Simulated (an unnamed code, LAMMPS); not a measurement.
# Glassy 63SiO2-14B2O3-11Na2O-11CaO (mol %) (111 atoms) in motion, part 3 of 3

How do the atoms of glassy 63SiO2-14B2O3-11Na2O-11CaO (mol %) (111 atoms) move, and what local order do they keep?

unnamed code; Kohn-Sham DFT, PBE, PAW (set soft_2), plane waves.

The cell: 22 Si, 10 B, 8 Na, 4 Ca and 67 O. The quench rate of 300 K/ps is orders of magnitude faster than experiment. The starting topology of bonds comes from the classical model. Only the Γ point is sampled, in a cell whose shortest periodic width is 11 Å.

So far, density (g/cm³): step 5 (local order late in the run) 2.52.

## 6. Single point at the last frame

The last frame is solved again with fuller output, to read the electronic structure of a thermally displaced geometry.

input.yaml reads:

```yaml
crystal:
  lattice:
    - [11.21943, 0.0, 0.0]
    - [0.0, 11.21943, 0.0]
    - [0.0, 0.0, 11.21943]
  atoms:
    - { symbol: Si, position: [0.40607, 0.42043, 0.95159] }
    - { symbol: Si, position: [0.50444, 0.24548, 0.55555] }
    - { symbol: Si, position: [0.34344, 0.85364, 0.28282] }
    - { symbol: Si, position: [0.03679, 0.73721, 0.60184] }
    - { symbol: Si, position: [0.34348, 0.91908, 0.88896] }
    - { symbol: Si, position: [0.89827, 0.78502, 0.25747] }
    - { symbol: Si, position: [0.44367, 0.00452, 0.65209] }
    - { symbol: Si, position: [0.7049, 0.93983, 0.1331] }
    - { symbol: Si, position: [0.46122, 0.07825, 0.16752] }
    - { symbol: Si, position: [0.13349, 0.33269, 0.31026] }
    - { symbol: Si, position: [0.50959, 0.61198, 0.82418] }
    - { symbol: Si, position: [0.85604, 0.97676, 0.91286] }
    - { symbol: Si, position: [0.30451, 0.36355, 0.70475] }
    - { symbol: Si, position: [0.03354, 0.12023, 0.43081] }
    - { symbol: Si, position: [0.90663, 0.72334, 0.97521] }
    - { symbol: Si, position: [0.12714, 0.59209, 0.95185] }
    - { symbol: Si, position: [0.65001, 0.37512, 0.86591] }
    - { symbol: Si, position: [0.41916, 0.45, 0.20096] }
    - { symbol: Si, position: [0.80996, 0.49086, 0.04337] }
    - { symbol: Si, position: [0.20125, 0.11302, 0.6398] }
    - { symbol: Si, position: [0.08533, 0.46668, 0.56536] }
    - { symbol: Si, position: [0.74068, 0.62009, 0.41543] }
    - { symbol: B, position: [0.64177, 0.55289, 0.21] }
    - { symbol: B, position: [0.11142, 0.02626, 0.86419] }
    - { symbol: B, position: [0.2853, 0.65961, 0.14929] }
    - { symbol: B, position: [0.38202, 0.26288, 0.33827] }
    - { symbol: B, position: [0.04661, 0.37669, 0.07611] }
    - { symbol: B, position: [0.10679, 0.8786, 0.39091] }
    - { symbol: B, position: [0.22307, 0.71523, 0.77048] }
    - { symbol: B, position: [0.54947, 0.80719, 0.98151] }
    - { symbol: B, position: [0.56037, 0.72761, 0.34112] }
    - { symbol: B, position: [0.78538, 0.09107, 0.39869] }
    - { symbol: Na, position: [0.62452, 0.32184, 0.31436] }
    - { symbol: Na, position: [0.58164, 0.51933, 0.59966] }
    - { symbol: Na, position: [0.3612, 0.7707, 0.54223] }
    - { symbol: Na, position: [0.83271, 0.37876, 0.49926] }
    - { symbol: Na, position: [0.84882, 0.5753, 0.72768] }
    - { symbol: Na, position: [0.78041, 0.85347, 0.57264] }
    - { symbol: Na, position: [0.0483, 0.34538, 0.81411] }
    - { symbol: Na, position: [0.12342, 0.85683, 0.09017] }
    - { symbol: Ca, position: [0.24155, 0.2079, 0.09583] }
    - { symbol: Ca, position: [0.57113, 0.13218, 0.88221] }
    - { symbol: Ca, position: [0.74088, 0.12993, 0.63091] }
    - { symbol: Ca, position: [0.89612, 0.19414, 0.14592] }
    - { symbol: O, position: [0.6347, 0.28183, 0.52108] }
    - { symbol: O, position: [0.73874, 0.38284, 0.98385] }
    - { symbol: O, position: [0.24019, 0.23227, 0.71301] }
    - { symbol: O, position: [0.42749, 0.1174, 0.03013] }
    - { symbol: O, position: [0.35783, 0.37553, 0.08763] }
    - { symbol: O, position: [0.03479, 0.83444, 0.27784] }
    - { symbol: O, position: [0.56677, 0.7328, 0.88566] }
    - { symbol: O, position: [0.11661, 0.16585, 0.54268] }
    - { symbol: O, position: [0.37997, 0.98499, 0.23735] }
    - { symbol: O, position: [0.22112, 0.45716, 0.63111] }
    - { symbol: O, position: [0.08398, 0.00574, 0.37076] }
    - { symbol: O, position: [0.17957, 0.7579, 0.66349] }
    - { symbol: O, position: [0.72573, 0.01857, 0.46078] }
    - { symbol: O, position: [0.30523, 0.39486, 0.8512] }
    - { symbol: O, position: [0.85048, 0.69886, 0.35819] }
    - { symbol: O, position: [0.62067, 0.71067, 0.44634] }
    - { symbol: O, position: [0.03346, 0.22639, 0.32751] }
    - { symbol: O, position: [0.11915, 0.05222, 0.74939] }
    - { symbol: O, position: [0.78522, 0.15005, 0.2971] }
    - { symbol: O, position: [0.05681, 0.25424, 0.04307] }
    - { symbol: O, position: [0.29886, 0.78233, 0.15858] }
    - { symbol: O, position: [0.68821, 0.52423, 0.32725] }
    - { symbol: O, position: [0.05032, 0.71311, 0.94618] }
    - { symbol: O, position: [0.33153, 0.57015, 0.21789] }
    - { symbol: O, position: [0.07787, 0.45857, 0.96524] }
    - { symbol: O, position: [0.99865, 0.01873, 0.92034] }
    - { symbol: O, position: [0.45588, 0.79655, 0.35532] }
    - { symbol: O, position: [0.11649, 0.41514, 0.43018] }
    - { symbol: O, position: [0.44279, 0.88255, 0.99457] }
    - { symbol: O, position: [0.79278, 0.88897, 0.23807] }
    - { symbol: O, position: [0.05565, 0.60497, 0.54613] }
    - { symbol: O, position: [0.84465, 0.59857, 0.93549] }
    - { symbol: O, position: [0.51448, 0.32792, 0.91353] }
    - { symbol: O, position: [0.69188, 0.26514, 0.78853] }
    [... 27 atom lines left out ...]
    - { symbol: O, position: [0.77864, 0.56451, 0.5424] }
    - { symbol: O, position: [0.89958, 0.14314, 0.48466] }
    - { symbol: O, position: [0.23506, 0.85155, 0.37818] }
    - { symbol: O, position: [0.52248, 0.12785, 0.64427] }
    - { symbol: O, position: [0.2109, 0.99175, 0.93615] }
    - { symbol: O, position: [0.56144, 0.47186, 0.15943] }
kpoints:
  mp_grid: { grid: [1, 1, 1] }
hamiltonian:
  xc: pbe
scf:
  occupations: { method: fixed }
output:
  forces: true
  stress: true
  populations: true
  dos:
    method: { smearing: { sigma: 0.08 } }
    de: 0.1
    projected: { site_lists: { B: [B], Ca: [Ca], Na: [Na], O: [O], Si: [Si] } }
  eigenvalues: true
  write_density: true
  write_potential: true
  volumetric_format: npy
```

Launch:

```sh
> dft run input.yaml --threads 4 --pin off --max-ram 8192MiB --backend cpu --events-out ev --progress --plain --runs-dir out
```

Numbers of over 12 decimals in the logs are rounded to 6 here.

What it wrote:

```text
[...]
Crystal: 111 atoms, lattice volume = 1412.253 Å³
Basis set: ecut = 420 eV, 27609 PW (Γ), exchange–correlation on 150×150×150 points (8 copies of the dense FFT grid, shifted against one another)
Bands: 427, of which v1, the nominal top of the filled ones, is band 316 counted from 1 (315 counted from 0)
Symmetry: 1 space group operations
[...]
k-points: 1
[...]
SCF iter   1: F=—  HF=-72834.500717 eV  |F-HF|=—  |Δ(HF+E_count)|=         —  Δρ=2.50e-3  dr2=1.24e-1  ethr=1.77e-3  ⟨swp⟩=6.0  Hψ=1549  notcnv=0  defer=108
[...]
SCF iter   9: F=-72834.507628 eV  HF=-72834.507628 eV  |F-HF|=5.22e-8  |Δ(HF+E_count)|=   3.37e-8  Δρ=2.36e-6  dr2=8.02e-8  ethr=1.58e-11  ⟨swp⟩=24.0  Hψ=4893  notcnv=0
SCF 1 converged in 9 iterations: F = -72834.507628 eV  dr2 = 8.02e-8
[...]
SCF converged after 9 iterations
Free energy (F): -72834.507628 eV
[...]
Internal energy: -72834.507628 eV  (E = F + TS)
E sigma→0 (E₀):  -72834.507628 eV
Fermi energy:    4.063341 eV
[...]
--- Forces (eV/Å), atoms counted from 1 ---
  atom   1  Si    -0.42905175    -1.11583181    -0.29656867
  atom   2  Si    -2.35451445     0.71841435     1.03565268
  atom   3  Si     0.12872866    -0.48568450     0.20326112
  atom   4  Si     2.97031500     0.90420114    -0.63073820
  atom   5  Si     0.08541592     0.65672884    -0.03575546
  atom   6  Si     0.94606887     1.35585882    -2.38627025
  atom   7  Si     0.28306271    -0.94366795    -0.12588739
  atom   8  Si     0.54576207     0.71869767     0.27331766
  atom   9  Si     1.28912315     0.93539991    -0.83514416
  atom  10  Si    -0.40779554     0.81586758     2.16898361
  atom  11  Si     0.91478659     0.47599334     1.57285930
  atom  12  Si    -0.39996180     0.09068284    -0.53414901
  atom  13  Si    -0.62252575    -0.08703462     0.04470385
  atom  14  Si    -1.11147638     1.85813997     1.38788980
[...]
atom 110  O      0.66823022     0.03966870     0.08750656
  atom 111  O     -2.69356780    -1.17076963     0.30553091
  max |Σ_I F_I| component: 1.06e-4 eV/Å
--- Stress (GPa, compression-positive) ---
        1.242532       2.179427       0.090708
        2.179426       4.018513       0.863735
        0.090702       0.863732       2.594863
  P = ⅓ Tr σ = 2.6186 GPa (26.186 kbar)
--- Band table (eV) ---
[...]
--- Löwdin populations: 111 sites ---
  site symbol       q [e]
     0     Si      2.2847
     1     Si      2.3418
     2     Si      2.2506
[...]
110      O      6.6284
  spilling = 0.011333 (of n_electrons = 632.000000)
```

Wall time 23 s (4 threads of Arm Neoverse V2, shared host); peak memory 1.9 GiB.

Read from the output:

```
free energy                                      : -72834.5076 eV
free energy per atom                             : -656.1667 eV/atom
SCF cycles                                       : 9
pressure                                         : 2.619 GPa
r.m.s. force component                           : 0.9207 eV/Å
longest force                                    : 3.448 eV/Å
Fermi energy                                     : 4.063 eV
gap (highest filled to lowest empty level) : 3.403 eV
spilling of the projection                       : 0.01133
```

Length of the force by element:

| element | coordination | atoms | mean length of the force (eV/Å) | spread | least | most |
| --- | --- | --- | --- | --- | --- | --- |
| B | all | 10 | 1.87 | 0.785 | 0.594 | 3.08 |
| Ca | all | 4 | 0.747 | 0.352 | 0.350 | 1.28 |
| Na | all | 8 | 0.47 | 0.137 | 0.280 | 0.728 |
| O | all | 67 | 1.33 | 0.678 | 0.335 | 3.25 |
| Si | all | 22 | 1.80 | 0.865 | 0.542 | 3.45 |

Löwdin charges by element (they lack the spilled electrons, 0.065 e an atom on average):

| element | coordination | atoms | mean charge (e) | spread | least | most |
| --- | --- | --- | --- | --- | --- | --- |
| B | all | 10 | 0.592 | 0.0541 | 0.487 | 0.662 |
| Ca | all | 4 | 1.79 | 0.009 | 1.78 | 1.80 |
| Na | all | 8 | 0.810 | 0.0111 | 0.790 | 0.825 |
| O | all | 67 | -0.745 | 0.126 | -0.995 | -0.472 |
| Si | all | 22 | 1.70 | 0.0408 | 1.64 | 1.78 |

States in the cell by windows of 1 eV, zero at the Fermi level; the larger projections on atomic orbitals stand beside the total:

| from (eV) | to (eV) | total | O p | Si p |
| --- | --- | --- | --- | --- |
| -14 | -11 | 0.0 | 0.0 | 0.0 |
| -11 | -10 | 6.1 | 4.1 | 0.2 |
| -10 | -9 | 16.9 | 11.4 | 0.7 |
| -9 | -8 | 17.8 | 12.4 | 1.5 |
| -8 | -7 | 27.2 | 19.7 | 3.5 |
| -7 | -6 | 34.5 | 25.8 | 4.6 |
| -6 | -5 | 31.1 | 23.8 | 2.5 |
| -5 | -4 | 48.3 | 40.0 | 2.7 |
| -4 | -3 | 65.3 | 58.3 | 2.3 |
| -3 | -2 | 75.2 | 70.0 | 1.6 |
| -2 | -1 | 54.5 | 51.5 | 0.8 |
| -1 | 0 | 24.4 | 23.0 | 0.6 |
| 0 | 1 | 0.7 | 0.7 | 0.0 |
| 1 | 3 | 0.0 | 0.0 | 0.0 |
| 3 | 4 | 2.0 | 0.1 | 0.0 |
| 4 | 5 | 11.2 | 0.8 | 0.9 |

The curve was stored every 0.10 eV, coarse against its broadening of 0.08 eV, so these counts are rough.

With fixed occupations the program's Fermi level is the highest filled level; weight inside the gap is the broadening of levels at its edges.

Between -26 and -14 eV lie 206 more states.

The levels nearest the highest filled one (over half full), pooled over k-points and spins:

| level less the highest filled one (eV) | occupation |
| --- | --- |
| -0.609 | 2 |
| -0.465 | 2 |
| -0.407 | 2 |
| -0.344 | 2 |
| -0.159 | 2 |
| 0 | 2 |
| 3.40 | 0 |
| 4.39 | 0 |
| 4.50 | 0 |
| 4.70 | 0 |
| 4.87 | 0 |
| 4.90 | 0 |

Valence density in the bc plane at fractional x = 0.039, with atoms of Si and B and Na and O within 0.2 Å of it. It is the smooth field of the valence electrons, not physical close to the nuclei.

Values in units of 1e0 e/Å³, 13 rows by 16 columns, each cell a mean:
```
 1.9  0.5  0.1  0.2  0.3  0.2  0.7  2.6  0.8  0.2  1.3  5.1  1.5  0.1  0.1  0.6
 1.7  0.5  0.0  0.0  0.2  2.3  0.7  0.3  0.1  0.1  0.4  1.1  0.4  0.0  0.1  0.6
 0.3  0.2  0.0  0.0  0.6 10.0  2.9  0.0  0.0  0.0  0.0  0.0  0.0  0.0  0.0  0.1
 0.2  0.2  0.0  0.0  0.0  0.3  0.3  0.1  0.0  0.0  0.1  0.1  0.2  0.1  0.0  0.0
 0.0  0.1  0.1  0.0  0.0  0.4  1.2  0.6  0.2  0.3  0.3  0.2  0.3  0.1  0.0  0.0
 0.0  0.1  0.4  0.2  0.1  0.2  0.6  0.4  0.7  3.7  2.5  0.4  0.6  1.4  0.5  0.0
 0.1  0.2  0.4  0.2  0.0  0.1  0.3  0.3  0.4  1.7  1.1  0.2  1.1  5.2  1.9  0.1
 1.3  0.4  0.3  0.7  0.3  0.2  0.4  0.3  0.1  0.0  0.0  0.0  0.2  0.8  0.5  0.7
 1.4  0.4  0.8  4.8  2.6  0.3  0.1  0.1  0.0  0.0  0.0  0.0  0.5  2.0  0.7  0.8
 0.1  0.1  0.2  1.3  0.8  0.2  0.2  0.1  0.0  0.0  0.0  0.1  1.3  5.0  1.2  0.1
 0.0  0.0  0.0  0.1  0.1  0.2  0.6  0.3  0.0  0.0  0.0  0.0  0.2  0.4  0.2  0.0
 0.0  0.0  0.1  0.8  1.3  0.6  0.5  0.2  0.0  0.0  0.0  0.0  0.1  0.1  0.1  0.0
 0.1  0.1  0.1  2.2  4.0  0.9  0.6  0.9  0.3  0.1  0.3  0.6  0.3  0.1  0.0  0.1
```
Columns run along b (11.2 Å), rows up along c (11.2 Å). Atoms in or near the plane, at fractional coordinates: Si at (0.74, 0.60), Si at (0.12, 0.43), B at (0.38, 0.08), Na at (0.35, 0.81), O at (0.83, 0.28), O at (0.23, 0.33), O at (0.25, 0.04), O at (0.71, 0.95), O at (0.60, 0.55), O at (0.84, 0.50).

Electrostatic potential energy in the bc plane at fractional x = 0.039, with atoms of Si and B and Na and O within 0.2 Å of it. With pseudopotentials it is smooth inside the atoms' cores, unlike the true potential.

Ten even steps from '_' (-43 eV) to '@' (11 eV), each cell a mean:
```
####@@@@@@@@@@@@%%@@@@@@%%**::--**%%######++....==%%@@@@@@@@@@%%
::--##@@@@@@@@@@@@@@@@@@@@%%++++%%%%######++..__==%%@@@@@@@@@@**
--==##@@@@@@@@@@@@%%####%%%%@@@@@@%%%%%%%%%%##**%%@@@@@@@@@@@@##
####%%@@@@@@@@@@%%**::..--##@@@@@@@@@@@@@@@@@@@@@@@@@@@@@@@@@@%%
%%%%@@@@@@@@@@@@%%++____..##%%@@@@@@@@@@@@@@@@@@@@@@@@@@@@@@@@@@
@@@@@@@@@@@@@@@@%%##++==**%%@@@@@@@@@@@@@@@@@@@@@@@@@@@@@@@@@@@@
@@@@@@@@@@@@@@@@@@@@@@%%@@@@@@@@@@@@@@@@@@@@@@@@@@@@@@@@@@@@@@@@
@@@@@@@@@@@@@@@@@@@@@@@@%%%%@@@@@@@@@@@@@@%%##****%%@@@@@@@@@@@@
@@@@@@@@@@@@@@@@@@@@@@@@##**####%%%%@@@@%%**::____--##@@@@@@@@@@
@@@@@@@@@@@@@@@@@@@@@@@@%%**--::++##**++++++______..**@@@@@@@@@@
@@@@@@@@%%@@@@@@@@@@@@@@%%++....--**::__..++==..::==++++%%@@@@@@
@@%%##****##%%@@@@@@@@@@%%##++++**%%++::==##%%####++..__--%%@@@@
@@##==..__--**%%@@@@@@@@@@%%%%%%%%@@@@@@@@@@@@@@@@**::..==%%@@@@
%%**..______++%%@@@@@@@@@@@@@@@@@@@@@@@@@@@@@@@@@@@@%%####%%@@%%
==++==....--++++##@@@@@@@@@@@@@@@@@@@@@@@@@@@@@@@@@@%%####%%%%**
++**####****..__..**%%%%%%@@@@@@@@@@@@@@@@@@@@@@@@@@####%%%%%%**
@@@@@@@@@@##::..::**##%%%%@@@@@@@@@@@@@@@@@@@@@@@@++....++@@@@@@
@@@@@@@@@@@@%%####%%%%%%%%@@@@@@@@@@@@@@@@@@@@@@@@==____++@@@@@@
@@@@@@@@@@@@@@@@@@@@@@@@@@@@@@@@@@@@@@@@@@@@@@@@@@%%****%%@@@@@@
@@@@@@@@@@@@@@@@@@@@@@%%%%%%@@@@@@@@@@@@@@@@@@@@@@@@@@@@@@@@@@@@
@@@@@@@@@@@@@@@@@@@@%%**++##%%@@@@@@@@@@@@@@@@@@@@@@@@%%%%@@@@@@
@@@@@@@@@@@@@@**++**++..__::##@@@@@@@@@@@@@@@@@@@@@@%%%%%%%%@@@@
@@@@@@@@@@@@##::__::==..__::##%%@@@@@@@@@@@@@@@@@@@@%%%%%%%%@@@@
@@@@@@@@@@@@%%==::==##********##%%%%%%%%%%%%####%%@@@@@@@@@@@@@@
```
Columns run along b (11.2 Å; values clipped at the 3rd and 97th percentile), rows up along c (11.2 Å). Atoms in or near the plane, at fractional coordinates: Si at (0.74, 0.60), Si at (0.12, 0.43), B at (0.38, 0.08), Na at (0.35, 0.81), O at (0.83, 0.28), O at (0.23, 0.33), O at (0.25, 0.04), O at (0.71, 0.95), O at (0.60, 0.55), O at (0.84, 0.50).

Mean Löwdin charges: B +0.59, Ca +1.79, Na +0.81, O -0.74, Si +1.70 e (they miss 1.1 % of the electrons, so they add up to more than the cell's charge).

Local excerpt of 8 atoms (numbers count through the whole input) about Si22, which bears the longest force; x, y, z are measured from there.

| atom | x | y | z | distance (Å) | bonds | Löwdin charge (e) | Fx | Fy | Fz (eV/Å) |
| --- | --- | --- | --- | --- | --- | --- | --- | --- | --- |
| Si22 | 0.00 | 0.00 | 0.00 | 0.00 | 4 | 1.66 | 0.49 | 1.13 | 3.22 |
| O66 | -0.59 | -1.08 | -0.99 | 1.58 | 4 | -0.69 | -0.21 | -2.94 | -0.67 |
| O106 | 0.43 | -0.62 | 1.42 | 1.61 | 4 | -0.97 | -0.73 | 0.15 | -1.13 |
| O59 | 1.23 | 0.88 | -0.64 | 1.65 | 2 | -0.77 | -0.29 | -0.71 | 0.44 |
| O60 | -1.35 | 1.02 | 0.35 | 1.72 | 4 | -0.59 | 1.37 | -0.58 | -0.53 |
| B31 | -2.02 | 1.21 | -0.83 | 2.50 | 3 | 0.58 | -1.54 | 0.61 | -0.40 |
| B23 | -1.11 | -0.75 | -2.30 | 2.67 | 4 | 0.57 | -0.06 | 3.01 | 0.64 |
| O83 | -1.75 | 0.69 | -2.05 | 2.78 | 2 | -0.47 | -0.02 | -1.12 | -0.16 |

The column of bonds counts only the pairs O-Si within 2.16 Å, O-B within 1.83 Å, O-Na within 3.02 Å, O-Ca within 2.83 Å; other neighbours, such as metal atoms beside each other in a compound, aren't counted, and periodic images can show an atom twice.

## 7. Outcome

| Item | Value |
| --- | --- |
| mean temperature, second half | 447 K |
| temperature swing, second half | 27.55 K |
| free energy per atom | -656.1667 eV/atom |
| pressure | 2.619 GPa |
| r.m.s. force component | 0.9207 eV/Å |
| gap (highest filled to lowest empty level) | 3.403 eV |
| wall time of the 3 DFT runs | 33 min |

What this shows: Over the second half of 214 fs the temperature averages 447 K with swings of 28 K r.m.s. The run spans 0.21 ps, too short for its means to be equilibrium values. 82 % of the oxygens bridge two formers (Si and B) and 18 % are non-bridging. The highest filled and lowest empty levels differ by 3.40 eV (at Γ alone); a semilocal functional tends to put such gaps too low. In a disordered cell it changes from sample to sample, and tail or defect levels can set it.

**Limits.** The pressure of 2.6 GPa is that of one thermal frame at a volume set beforehand, without the kinetic term.

[Logs are printed without paths, hosts, clocks, repeated set-up lines and the standing remarks that a program may print on its own settings, such as how far it seeks lower states.]

[Hosts, paths, dates, database ids (printed as entryN), source tags and the programs' standing remarks are cut or masked in the printed files.]
